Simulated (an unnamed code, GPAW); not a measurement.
# MgS (110), 5 units: converging a work function

Aim: the settings at which the work function of MgS (110), 5 units stops moving. Where a layer proves gapped, the work function hangs on where the smearing puts the Fermi level, and the band edges take its place.

Program: GPAW 26.7.0 and the unnamed code. Level of theory: unnamed-code plane waves; layer without images along its normal, relaxation of atoms and in-plane cell, in the first sound run; inputs show where later runs differ. Results are calculated unless marked as measured.

### Step 1. Starting point

The cell holds 10 atoms: 5 Mg and 5 S. Cell: a = 3.677 Å, b = 5.200 Å, c = 21.354 Å, α = 90.0°, β = 90.0°, γ = 90.0°. It derives from MgS (rocksalt MgS). Vacuum lies along c.

### Step 2. Relaxing the atoms

Forces are removed first; all later runs use this geometry.

input.yaml

```yaml
crystal:
  lattice:
    - [3.67695526, 0.0, 0.0]
    - [0.0, 5.2, 0.0]
    - [0.0, 0.0, 21.3539105243]
  atoms:
    - { symbol: Mg, position: [0.5, 0.5, 0.3278088101] }
    - { symbol: S, position: [0.5, 0.0, 0.3278088101] }
    - { symbol: Mg, position: [0.0, 0.0, 0.4139044051] }
    - { symbol: S, position: [0.0, 0.5, 0.4139044051] }
    - { symbol: Mg, position: [0.5, 0.5, 0.5] }
    - { symbol: S, position: [0.5, 0.0, 0.5] }
    - { symbol: Mg, position: [0.0, 0.0, 0.5860955949] }
    - { symbol: S, position: [0.0, 0.5, 0.5860955949] }
    - { symbol: Mg, position: [0.5, 0.5, 0.6721911899] }
    - { symbol: S, position: [0.5, 0.0, 0.6721911899] }
  periodic: [true, true, false]
kpoints:
  mp_grid: { grid: [8, 5, 1] }
hamiltonian:
  xc: pbe
scf:
  occupations: { method: fermi_dirac, width: 0.05 }
relax:
  f_tol: 0.01
  max_steps: 90
  cell: {}
```

Command:

```
$ dft run input.yaml --threads 4 --pin off --max-ram 8192MiB --backend cpu --events-out ev --progress --plain --runs-dir out
```

Numbers of over 12 decimals in the logs are rounded to 6 here.

The program printed:

```text
Warning: crystal.periodic: the lattice vector that does not repeat stood 0.000° off the slab's normal, 21.354 Å along it as the deck builds it. The run solves the slab on a vector along the normal, 38.508 Å long, with every atom where it was (on the deck's vector they left 14.00 Å outside them, and the widest stretch free of ions among them is 1.84 Å). A fractional position that the run reports is one of the run's ce [...]
crystal.periodic: the lattice vector that does not repeat stood 0.000° off the slab's normal, 21.354 Å along it as the deck builds it. The run solves the slab on a vector along the normal, 38.508 Å long, with every atom where it was (on the deck's vector they left 14.00 Å outside them, and the widest stretch free of ions among them is 1.84 Å). A fractional position that the run reports is one of the run's cell, which [...]
Engine: dft, aarch64-unknown-linux-gnu
Pseudopotentials: kind: paw
Pseudopotential: Mg, paw, valence charge 10, recommended cutoff 420 eV (normal), Mg.paw
Pseudopotential: S, paw, valence charge 6, recommended cutoff 420 eV (normal), S.paw
Functional definition: PBE
  parameter kappa = 0.804
  parameter beta = 0.066725
  exchange = pbe_x(kappa = kappa, mu = beta*pi^2/3)
  correlation = pbe_c(beta = beta)
Crystal: 10 atoms, lattice volume = 736.276 Å³
Basis set: ecut = 420 eV, 14393 PW (Γ), exchange–correlation on 50×72×540 points (8 copies of the dense FFT grid, shifted against one another)
Bands: 50, of which v1, the nominal top of the filled ones, is band 40 counted from 1 (39 counted from 0)
Symmetry: 8 space group operations
Space group: Pmmm (ITA 47), of the structure as read, at distance tolerance 9.0e-5 Å
k-points: 15 of 40
Non-local potential: Mg, projectors of the file, l = 0: 3, l = 1: 2, l = 2: 1
Non-local potential: S, projectors of the file, l = 0: 2, l = 1: 2, l = 2: 2
PAW form: soft (Blöchl's): semilocal exchange-correlation on the pseudo side does not see the compensation charge
PAW one-centre angular grid: Mg, 110 points (default); XC on 64 Gauss nodes
PAW one-centre angular grid: S, 110 points (default); XC on 64 Gauss nodes
Initial density: superposition of atomic densities (neutral atoms: chi_scale 0, normalization atom), corrected by the library's trained network
Initial wavefunctions: pseudopotential atomic-orbital guess
Functional: x = pbe(κ = 0.804, μ = 0.219515), c = pbe(β = 0.066725)
SCF iter   1: F=—  HF=-14141.193596 eV  |F-HF|=—  |Δ(HF+E_count)|=         —  Δρ=8.25e-4  dr2=5.98e-3  ethr=1.77e-3  ⟨swp⟩=15.4  Hψ=4741  notcnv=0  defer=18
preconditioner: auto → Resta (q_TF=auto, 1.885 Å⁻¹)  ε∞=1.9  [insulator: Δε(μ)=0.962 eV  Ē_g=9.081 eV  σ=0.050 eV  W_gap=1.00  n_scr=74 (ndim 8)  ℏωp=8.7 eV  f_vac=0.708  D(μ)=0.00/eV (n_scr^D=0)  ε∞_Penn≈1.9  vacuum switching on, ρ_ref=6.0e-3 e/Å³]
SCF iter   2: F=—  HF=-14141.194514 eV  |F-HF|=—  |Δ(HF+E_count)|=   9.18e-4  Δρ=4.13e-4  dr2=1.04e-3  ethr=7.48e-6  ⟨swp⟩=4.0  Hψ=2151  notcnv=0  defer=45
SCF iter   3: F=—  HF=-14141.195996 eV  |F-HF|=—  |Δ(HF+E_count)|=   1.48e-3  Δρ=1.37e-4  dr2=2.68e-4  ethr=1.30e-6  ⟨swp⟩=2.8  Hψ=1131  notcnv=0  defer=45
SCF iter   4: F=—  HF=-14141.196108 eV  |F-HF|=—  |Δ(HF+E_count)|=   1.12e-4  Δρ=3.75e-5  dr2=2.53e-5  ethr=3.35e-7  ⟨swp⟩=2.6  Hψ=1058  notcnv=0  defer=45
SCF iter   5: F=—  HF=-14141.196663 eV  |F-HF|=—  |Δ(HF+E_count)|=   5.55e-4  Δρ=1.56e-5  dr2=3.84e-6  ethr=3.16e-8  ⟨swp⟩=2.9  Hψ=1307  notcnv=0  defer=45
SCF iter   6: F=—  HF=-14141.196664 eV  |F-HF|=—  |Δ(HF+E_count)|=   9.36e-7  Δρ=5.86e-6  dr2=3.88e-7  ethr=4.81e-9  ⟨swp⟩=2.3  Hψ=1070  notcnv=0  defer=45
SCF iter   7: F=-14141.196664 eV  HF=-14141.196664 eV  |F-HF|=2.69e-9  |Δ(HF+E_count)|=   1.79e-7  Δρ=1.43e-6  dr2=2.35e-8  ethr=1.25e-10  ⟨swp⟩=6.3  Hψ=2934  notcnv=0
SCF 1 converged in 7 iterations: F = -14141.196664 eV  dr2 = 2.35e-8
  greatest PAW one-centre occupation: 1.000 electrons in one spin orbital (limit 2), on the Mg atom at site 6 (counted from 0), in its partial waves of l = 0
relax step   1: F+E_penalty+E_count = -14141.19666425 eV  Δ(F+E_penalty+E_count) = +0.000e0 eV  max|allowed force component| = 1.020e0 eV/Å  Δτ_max = 0.0000 Å  P = -1.896 N/m  Ω = 736.276 Å³  fix = [c, alpha, beta]  reactions: c +0.000 N/m  (7 SCF iters, dr2 threshold 1.00e-7 eV, accepted)
Crystal: 10 atoms, lattice volume = 735.331 Å³
Basis set: ecut = 420 eV, 14433 PW (Γ), exchange–correlation on 50×72×540 points (8 copies of the dense FFT grid, shifted against one another)
Initial density: handed on by an earlier stage of this run
Initial wavefunctions: those handed on with the density
iter 1 solved again at ethr=1.43e-4 eV; its pass at ethr=3.10e-3 eV (dr2=1.15e-1 eV) is discarded
SCF iter   1: F=—  HF=-14141.648097 eV  |F-HF|=—  |Δ(HF+E_count)|=         —  Δρ=2.30e-3  dr2=1.15e-1  ethr=1.43e-4  ⟨swp⟩=3.8  Hψ=4889  notcnv=0  defer=2
preconditioner: auto → Resta (q_TF=auto, 1.885 Å⁻¹)  ε∞=1.9  [insulator: Δε(μ)=1.641 eV  Ē_g=9.360 eV  σ=0.050 eV  W_gap=1.00  n_scr=78 (ndim 8)  ℏωp=8.7 eV  f_vac=0.719  D(μ)=0.00/eV (n_scr^D=0)  ε∞_Penn≈1.9  vacuum switching on, ρ_ref=6.4e-3 e/Å³]
SCF iter   2: F=—  HF=-14141.652315 eV  |F-HF|=—  |Δ(HF+E_count)|=   4.22e-3  Δρ=1.32e-3  dr2=2.27e-2  ethr=1.43e-4  ⟨swp⟩=4.3  Hψ=1370  notcnv=0  defer=4
SCF iter   3: F=—  HF=-14141.652659 eV  |F-HF|=—  |Δ(HF+E_count)|=   3.44e-4  Δρ=6.55e-4  dr2=6.03e-3  ethr=2.84e-5  ⟨swp⟩=2.5  Hψ=1205  notcnv=0  defer=41
SCF iter   4: F=—  HF=-14141.654952 eV  |F-HF|=—  |Δ(HF+E_count)|=   2.29e-3  Δρ=1.63e-4  dr2=4.37e-4  ethr=7.54e-6  ⟨swp⟩=2.7  Hψ=1330  notcnv=0  defer=47
SCF iter   5: F=—  HF=-14141.655538 eV  |F-HF|=—  |Δ(HF+E_count)|=   5.86e-4  Δρ=5.97e-5  dr2=3.23e-5  ethr=5.46e-7  ⟨swp⟩=2.3  Hψ=1130  notcnv=0  defer=50
SCF iter   6: F=—  HF=-14141.655570 eV  |F-HF|=—  |Δ(HF+E_count)|=   3.19e-5  Δρ=1.69e-5  dr2=3.05e-6  ethr=4.04e-8  ⟨swp⟩=3.0  Hψ=1203  notcnv=0  defer=51
SCF iter   7: F=-14141.655570 eV  HF=-14141.655570 eV  |F-HF|=1.20e-7  |Δ(HF+E_count)|=   2.10e-7  Δρ=4.27e-6  dr2=1.49e-7  ethr=1.25e-9  ⟨swp⟩=5.9  Hψ=2888  notcnv=0
SCF 2 converged in 7 iterations: F = -14141.655570 eV  dr2 = 1.49e-7
  greatest PAW one-centre occupation: 1.000 electrons in one spin orbital (limit 2), on the Mg atom at site 4 (counted from 0), in its partial waves of l = 0
relax step   2: F+E_penalty+E_count = -14141.65557024 eV  Δ(F+E_penalty+E_count) = -4.589e-1 eV  max|allowed force component| = 3.645e-1 eV/Å  Δτ_max = 0.1947 Å  P = -1.003 N/m  Ω = 735.331 Å³  energy of the carried Pulay correction = +5.563e-6 eV  fix = [c, alpha, beta]  reactions: c +0.000 N/m  (7 SCF iters, dr2 threshold 1.00e-6 eV, accepted)
Crystal: 10 atoms, lattice volume = 730.746 Å³
Basis set: ecut = 420 eV, 14373 PW (Γ), exchange–correlation on 50×72×540 points (8 copies of the dense FFT grid, shifted against one another)
iter 1 solved again at ethr=6.60e-5 eV; its pass at ethr=3.10e-3 eV (dr2=5.28e-2 eV) is discarded
SCF iter   1: F=—  HF=-14141.810593 eV  |F-HF|=—  |Δ(HF+E_count)|=         —  Δρ=1.99e-3  dr2=5.34e-2  ethr=6.60e-5  ⟨swp⟩=3.7  Hψ=4783  notcnv=0
preconditioner: auto → Resta (q_TF=auto, 1.887 Å⁻¹)  ε∞=1.8  [insulator: Δε(μ)=2.011 eV  Ē_g=9.507 eV  σ=0.050 eV  W_gap=1.00  n_scr=78 (ndim 8)  ℏωp=8.7 eV  f_vac=0.714  D(μ)=0.00/eV (n_scr^D=0)  ε∞_Penn≈1.8  vacuum switching on, ρ_ref=6.6e-3 e/Å³]
SCF iter   2: F=—  HF=-14141.799726 eV  |F-HF|=—  |Δ(HF+E_count)|=   1.09e-2  Δρ=8.96e-4  dr2=9.19e-3  ethr=6.60e-5  ⟨swp⟩=2.9  Hψ=1254  notcnv=0  defer=6
SCF iter   3: F=—  HF=-14141.798984 eV  |F-HF|=—  |Δ(HF+E_count)|=   7.42e-4  Δρ=4.95e-4  dr2=2.62e-3  ethr=1.15e-5  ⟨swp⟩=2.6  Hψ=1158  notcnv=0  defer=6
SCF iter   4: F=—  HF=-14141.799061 eV  |F-HF|=—  |Δ(HF+E_count)|=   7.69e-5  Δρ=1.17e-4  dr2=1.94e-4  ethr=3.28e-6  ⟨swp⟩=2.1  Hψ=1047  notcnv=0  defer=6
SCF iter   5: F=—  HF=-14141.799365 eV  |F-HF|=—  |Δ(HF+E_count)|=   3.04e-4  Δρ=4.21e-5  dr2=1.20e-5  ethr=2.42e-7  ⟨swp⟩=3.0  Hψ=1254  notcnv=0  defer=6
SCF iter   6: F=-14141.799369 eV  HF=-14141.799370 eV  |F-HF|=2.89e-7  |Δ(HF+E_count)|=   5.13e-6  Δρ=9.67e-6  dr2=8.64e-7  ethr=1.25e-9  ⟨swp⟩=4.7  Hψ=3717  notcnv=0
SCF 3 converged in 6 iterations: F = -14141.799369 eV  dr2 = 8.64e-7
relax step   3: F+E_penalty+E_count = -14141.79936945 eV  Δ(F+E_penalty+E_count) = -1.438e-1 eV  max|allowed force component| = 1.217e-1 eV/Å  Δτ_max = 0.1157 Å  P = +0.544 N/m  Ω = 730.746 Å³  energy of the carried Pulay correction = +3.266e-5 eV  fix = [c, alpha, beta]  reactions: c +0.000 N/m  (6 SCF iters, dr2 threshold 1.00e-6 eV, accepted)
[...]
relax step   4: F+E_penalty+E_count = -14141.81104509 eV  Δ(F+E_penalty+E_count) = -1.168e-2 eV  max|allowed force component| = 2.030e-2 eV/Å  Δτ_max = 0.0238 Å  P = -0.037 N/m  Ω = 735.973 Å³  energy of the carried Pulay correction = +1.784e-6 eV  fix = [c, alpha, beta]  reactions: c +0.000 N/m  (6 SCF iters, dr2 threshold 1.00e-6 eV, accepted)
[...]
relax step   5: F+E_penalty+E_count = -14141.81121811 eV  Δ(F+E_penalty+E_count) = -1.730e-4 eV  max|allowed force component| = 3.518e-3 eV/Å  Δτ_max = 0.0039 Å  P = -0.001 N/m  Ω = 736.011 Å³  energy of the carried Pulay correction = +1.558e-6 eV  fix = [c, alpha, beta]  reactions: c +0.000 N/m  (5 SCF iters, dr2 threshold 2.58e-8 eV, accepted)
Basis set: ecut = 420 eV, 14461 PW (Γ), exchange–correlation on 54×72×540 points (8 copies of the dense FFT grid, shifted against one another)
Initial wavefunctions: pseudopotential atomic-orbital guess (no wavefunctions were taken with the density)
iter 1 solved again at ethr=1.10e-6 eV; its pass at ethr=3.10e-3 eV (dr2=8.78e-4 eV) is discarded
SCF iter   1: F=—  HF=-14141.810643 eV  |F-HF|=—  |Δ(HF+E_count)|=         —  Δρ=2.36e-5  dr2=1.76e-7  ethr=1.10e-6  ⟨swp⟩=5.1  Hψ=7525  notcnv=0  defer=1
eigensolver tolerance schedule: the retry pair's looser diagonalisation over-reported the residual by 4985.04 of it (diagonalisation noise at an unbounded share of the residual, at the tolerance the schedule requests for it); recorded, not acted on — ethr = c·dr2/N_el stays at c = 1.0e-1
preconditioner: auto → Resta (q_TF=auto, 1.885 Å⁻¹)  ε∞=1.8  [insulator: Δε(μ)=2.081 eV  Ē_g=9.482 eV  σ=0.050 eV  W_gap=1.00  n_scr=78 (ndim 8)  ℏωp=8.7 eV  f_vac=0.713  D(μ)=0.00/eV (n_scr^D=0)  ε∞_Penn≈1.8  vacuum switching on, ρ_ref=6.5e-3 e/Å³]
SCF iter   2: F=—  HF=-14141.811143 eV  |F-HF|=—  |Δ(HF+E_count)|=   5.00e-4  Δρ=1.19e-5  dr2=4.92e-8  ethr=2.20e-10  ⟨swp⟩=4.8  Hψ=2311  notcnv=0  defer=1
SCF iter   3: F=—  HF=-14141.811255 eV  |F-HF|=—  |Δ(HF+E_count)|=   1.12e-4  Δρ=2.14e-6  dr2=7.59e-9  ethr=6.15e-11  ⟨swp⟩=3.1  Hψ=1487  notcnv=0  defer=1
SCF iter   4: F=—  HF=-14141.811264 eV  |F-HF|=—  |Δ(HF+E_count)|=   8.62e-6  Δρ=4.03e-7  dr2=1.30e-9  ethr=9.48e-12  ⟨swp⟩=3.3  Hψ=1326  notcnv=0  defer=1
SCF iter   5: F=—  HF=-14141.811264 eV  |F-HF|=—  |Δ(HF+E_count)|=   3.07e-7  Δρ=1.93e-7  dr2=2.01e-10  ethr=1.63e-12  ⟨swp⟩=2.5  Hψ=1243  notcnv=0  defer=1
SCF iter   6: F=-14141.811264 eV  HF=-14141.811264 eV  |F-HF|=2.19e-8  |Δ(HF+E_count)|=   1.13e-8  Δρ=8.33e-8  dr2=2.91e-11  ethr=1.00e-12  ⟨swp⟩=5.1  Hψ=3382  notcnv=0
SCF 6 converged in 6 iterations: F = -14141.811264 eV  dr2 = 2.91e-11
relax step   6: F+E_penalty+E_count = -14141.81126404 eV  Δ(F+E_penalty+E_count) = -4.593e-5 eV  max|allowed force component| = 3.468e-3 eV/Å  Δτ_max = 0.0000 Å  P = +0.002 N/m  Ω = 736.011 Å³  fix = [c, alpha, beta]  reactions: c +0.000 N/m  stress off target by 5.67e-3 N/m on what of the cell is left free  SCF on the basis re-selected at this cell (its energy is not comparable with the rows above)  (6 SCF iters)
basis re-selected at this cell: Δ(F+E_penalty+E_count) = -4.593e-5 eV, ΔP = +0.003 N/m vs the last step (what re-selecting the basis moved, of the pressure what is left beyond the Pulay correction that the steps carried, after the strain that the cell walked since its last selection, with what the two solves' SCF thresholds leave and, on support functions, any second-order correction that the steps lacked; it is no measure of the basis error at this ecutwfc). The dense FFT grid was sized anew with the basis: this SCF ran on 27×36×270 points, the steps before it on 25×36×270, so part of this shift can come from that change (see relax.cell in the input reference). [rest of the remark cut]
SCF converged after 6 iterations
Free energy (F): -14141.811264 eV
Harris-Foulkes:  -14141.811264 eV  (|F-HF|=2.19e-8)
Internal energy: -14141.811264 eV  (E = F + TS)
E sigma→0 (E₀):  -14141.811264 eV
Fermi energy:    -4.367164 eV
--- Per-component energies (eV) ---
  E_band       = -2619.036278
  E_kinetic    = 921.362772
  E_local      = -208668.291886  (includes V_loc(G=0)·N_el)
  E_nonlocal   = 617.404520
  E_hartree    = 102654.756008
  E_xc         = -635.815766
  E_vxc        = -631.142358  (∫ρ·V_xc dr)
  E_paw        = -4465.172052  (= ΣΔE_a)
  E_vpaw       = -167.882221  (= ΣTr[D̂ρ^β])
  E_aug_tail   = -0.000004  (compensation charges beyond the density's cutoff)
  E_ewald      = 95433.945143
  E_smearing   = -0.000000  (= −TS)
  E_closure    = -0.000000  (closes the sum)
  Σ components = -14141.811264   (vs F -14141.811264, Δ=0.00e0)
--- Forces (eV/Å), atoms counted from 1 ---
  atom   1  Mg     0.00000000     0.00000000     0.00346787
  atom   2  S      0.00000000     0.00000000     0.00060813
  atom   3  Mg     0.00000000    -0.00000000    -0.00103398
  atom   4  S      0.00000000    -0.00000000    -0.00277757
  atom   5  Mg     0.00000000     0.00000000     0.00000000
  atom   6  S     -0.00000000     0.00000000     0.00000000
  atom   7  Mg     0.00000000     0.00000000     0.00103398
  atom   8  S      0.00000000     0.00000000     0.00277757
  atom   9  Mg     0.00000000    -0.00000000    -0.00346787
  atom  10  S      0.00000000    -0.00000000    -0.00060813
  max |Σ_I F_I| component: 2.17e-19 eV/Å
--- 2D stress c σ (N/m, compression-positive) ---
        0.005667      -0.000000       0.000000
       -0.000000      -0.001216       0.000000
        0.000000       0.000000       0.000000
  P = ½ c Tr σ = 0.0022 N/m
--- Relaxed structure (5 steps of the walk, 5 accepted, 1 SCFs on fresh bases) ---
  F+E_penalty+E_count = -14141.81126404 eV   max|allowed force component| = 3.468e-3 eV/Å   (the final SCF, on the basis selected at the relaxed cell)
  cell:  # Å, volume = 736.0112 Å³
    - [3.854456, 0.0, 0.0]
    - [0.0, 4.958752, 0.0]
    - [0.0, 0.0, 38.507821]
  atoms:
    - { symbol: Mg, position: [0.5, 0.500000, 0.187648] }
    - { symbol: S, position: [0.5, 0, 0.178957] }
    - { symbol: Mg, position: [0, 0, 0.224225] }
    - { symbol: S, position: [0, 0.500000, 0.229165] }
    - { symbol: Mg, position: [0.5, 0.500000, 0.277267] }
    - { symbol: S, position: [0.5, 0, 0.277267] }
    - { symbol: Mg, position: [0, 0, 0.330309] }
    - { symbol: S, position: [0, 0.500000, 0.325370] }
    - { symbol: Mg, position: [0.5, 0.500000, 0.366887] }
    - { symbol: S, position: [0.5, 0, 0.375577] }
```

Wall time 54 s (4 threads of Arm Neoverse V1, shared host); peak memory 1.3 GiB; 3.5 min of CPU time.

Step by step:

```tsv
step	energy less that of the first step (eV)	largest force component (eV/Å)	volume (Å³)
1	0.0000	1.0202	736.28
2	-0.4589	0.3645	735.33
3	-0.6027	0.1217	730.75
4	-0.6144	0.0203	735.97
5	-0.6146	0.0035	736.01
6*	-0.6146	0.0035	736.01
```

Relaxation steps marked * repeat the geometry before them on a plane-wave basis chosen anew for their cell, so energy and pressure can jump there.

Forces are held to the 8 operations that the run works with; a distortion that breaks them can't arise in this run.

```tsv
cell as run	before	after	change
a (Å)	3.677	3.854	+4.8 %
b (Å)	5.200	4.959	-4.6 %
```

The atoms that moved most (Å, along periodic axes as changes of fractional coordinates times the final cell, across vacuum about the mean position):

```tsv
atom	dx	dy	dz	length
Mg9	0.000	0.000	-0.226	0.226
Mg1	0.000	0.000	0.226	0.226
Mg3	0.000	0.000	-0.204	0.204
Mg7	0.000	0.000	0.204	0.204
S10	0.000	0.000	0.109	0.109
S2	0.000	0.000	-0.109	0.109
S4	0.000	0.000	-0.014	0.014
S8	0.000	0.000	0.014	0.014
```

Final coordinates:

```cif
data_structure
_symmetry_space_group_name_H-M 'P 1'
_symmetry_Int_Tables_number 1
_cell_length_a 3.8545
_cell_length_b 4.9588
_cell_length_c 38.5078
_cell_angle_alpha 90.000
_cell_angle_beta 90.000
_cell_angle_gamma 90.000
_cell_volume 736.01
loop_
_atom_site_label
_atom_site_type_symbol
_atom_site_fract_x
_atom_site_fract_y
_atom_site_fract_z
_atom_site_occupancy
Mg1 Mg 0.50000 0.50000 0.18765 1
S2 S 0.50000 0.00000 0.17896 1
Mg3 Mg 0.00000 0.00000 0.22423 1
S4 S 0.00000 0.50000 0.22916 1
Mg5 Mg 0.50000 0.50000 0.27727 1
S6 S 0.50000 0.00000 0.27727 1
Mg7 Mg 0.00000 0.00000 0.33031 1
S8 S 0.00000 0.50000 0.32537 1
Mg9 Mg 0.50000 0.50000 0.36689 1
S10 S 0.50000 0.00000 0.37558 1
```

This step gave:

```yaml
free_energy: -14141.8113 eV
gap_by_band_count: 2.081 eV
symmetry_operations: 8
```

The relaxation lowered the energy of the cell by 0.615 eV.

(Continued in part 2 of 3.)

[Logs are printed without paths, hosts, clocks, repeated set-up lines and the standing remarks that a program may print on its own settings, such as how far it seeks lower states.]

[Hosts, paths, dates, database ids (printed as entryN), source tags and the programs' standing remarks are cut or masked in the printed files.]
